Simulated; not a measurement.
# 1T-PtS2 bilayer, AA: gap against applied field, fitted and tested on a withheld row

System: 1T-PtS2 bilayer, AA, 4 S and 2 Pt in the cell. Cell as run: a = 3.560, b = 3.560, c = 25.229 Å, angles 90.0, 90.0, 120.0°, 6 atoms. From the study “1T-PtS2 bilayer (AA) in a perpendicular field”.

Method: plane-wave DFT, PBE-D3(BJ), built-in PAW; response to a field along the normal, atoms held. The program's warnings: xc potential rough in thin density. Semilocal functionals give gaps that are too small, and excitons are not included. Spin-orbit coupling is left out, which matters for the bands of elements this heavy.

The smaller of the gaps on the path and on the k-mesh, counted as 0 under 0.03 eV.

Results; the value marked ? is withheld:

| applied field (V/Å) | gap (eV) |
| --- | --- |
| -0.1 | 0.7706 |
| 0 | ? |
| 0.1 | 0.7706 |
| 0.2 | 0.7694 |
| 0.3 | 0.7676 |

Q: What gap should the row at applied field = 0 V/Å hold? Fit a suitable law to the other rows.

**Law.** A field shifts band edges to first order where they sit on different layers and to second order through mixing, so the gap is fitted as a parabola in the field. In symbols, E_g = c0 + c1 F + c2 F², with gap in eV.

**Fit.** Least squares on 4 rows gives c0 = 0.770955, c1 = -1.9091e-4 and c2 = -0.036818.

| applied field (V/Å) | computed | fit | computed − fit |
| --- | --- | --- | --- |
| -0.1 | 0.7706 | 0.77061 | -0.00001 |
| 0.1 | 0.7706 | 0.77057 | 0.00003 |
| 0.2 | 0.7694 | 0.76944 | -0.00004 |
| 0.3 | 0.7676 | 0.76758 | 0.00002 |

The linear term is -1.9e-4 eV per V/Å and the quadratic one -0.0368 eV per (V/Å)².

**Prediction.** At applied field = 0 V/Å the law predicts 0.77095 eV. The computed value is 0.7709 eV, within one unit of its last digit of the prediction. The row lies between fitted rows, so this is an interpolation.

Measured cost of this study's runs, whether or not they are used above (PBE-D3(BJ), PtS2, 6 atoms, k-mesh 18×18×1, cutoff 420 eV), all on 2 threads of Arm Neoverse N1, shared host:

| run | runs | wall time |
| --- | --- | --- |
| SCF, bands and DOS | 1 | 59 s |
| SCF and bands | 4 | 65 to 68 s each |

[Hosts, paths, dates, database ids (printed as entryN), source tags and the programs' standing remarks are cut or masked in the printed files.]

[Maps of the electrostatic potential energy from the program leave out the sawtooth potential of an applied field or a dipole correction, so their vacuum need not be flat; planar profiles and work functions include it.]
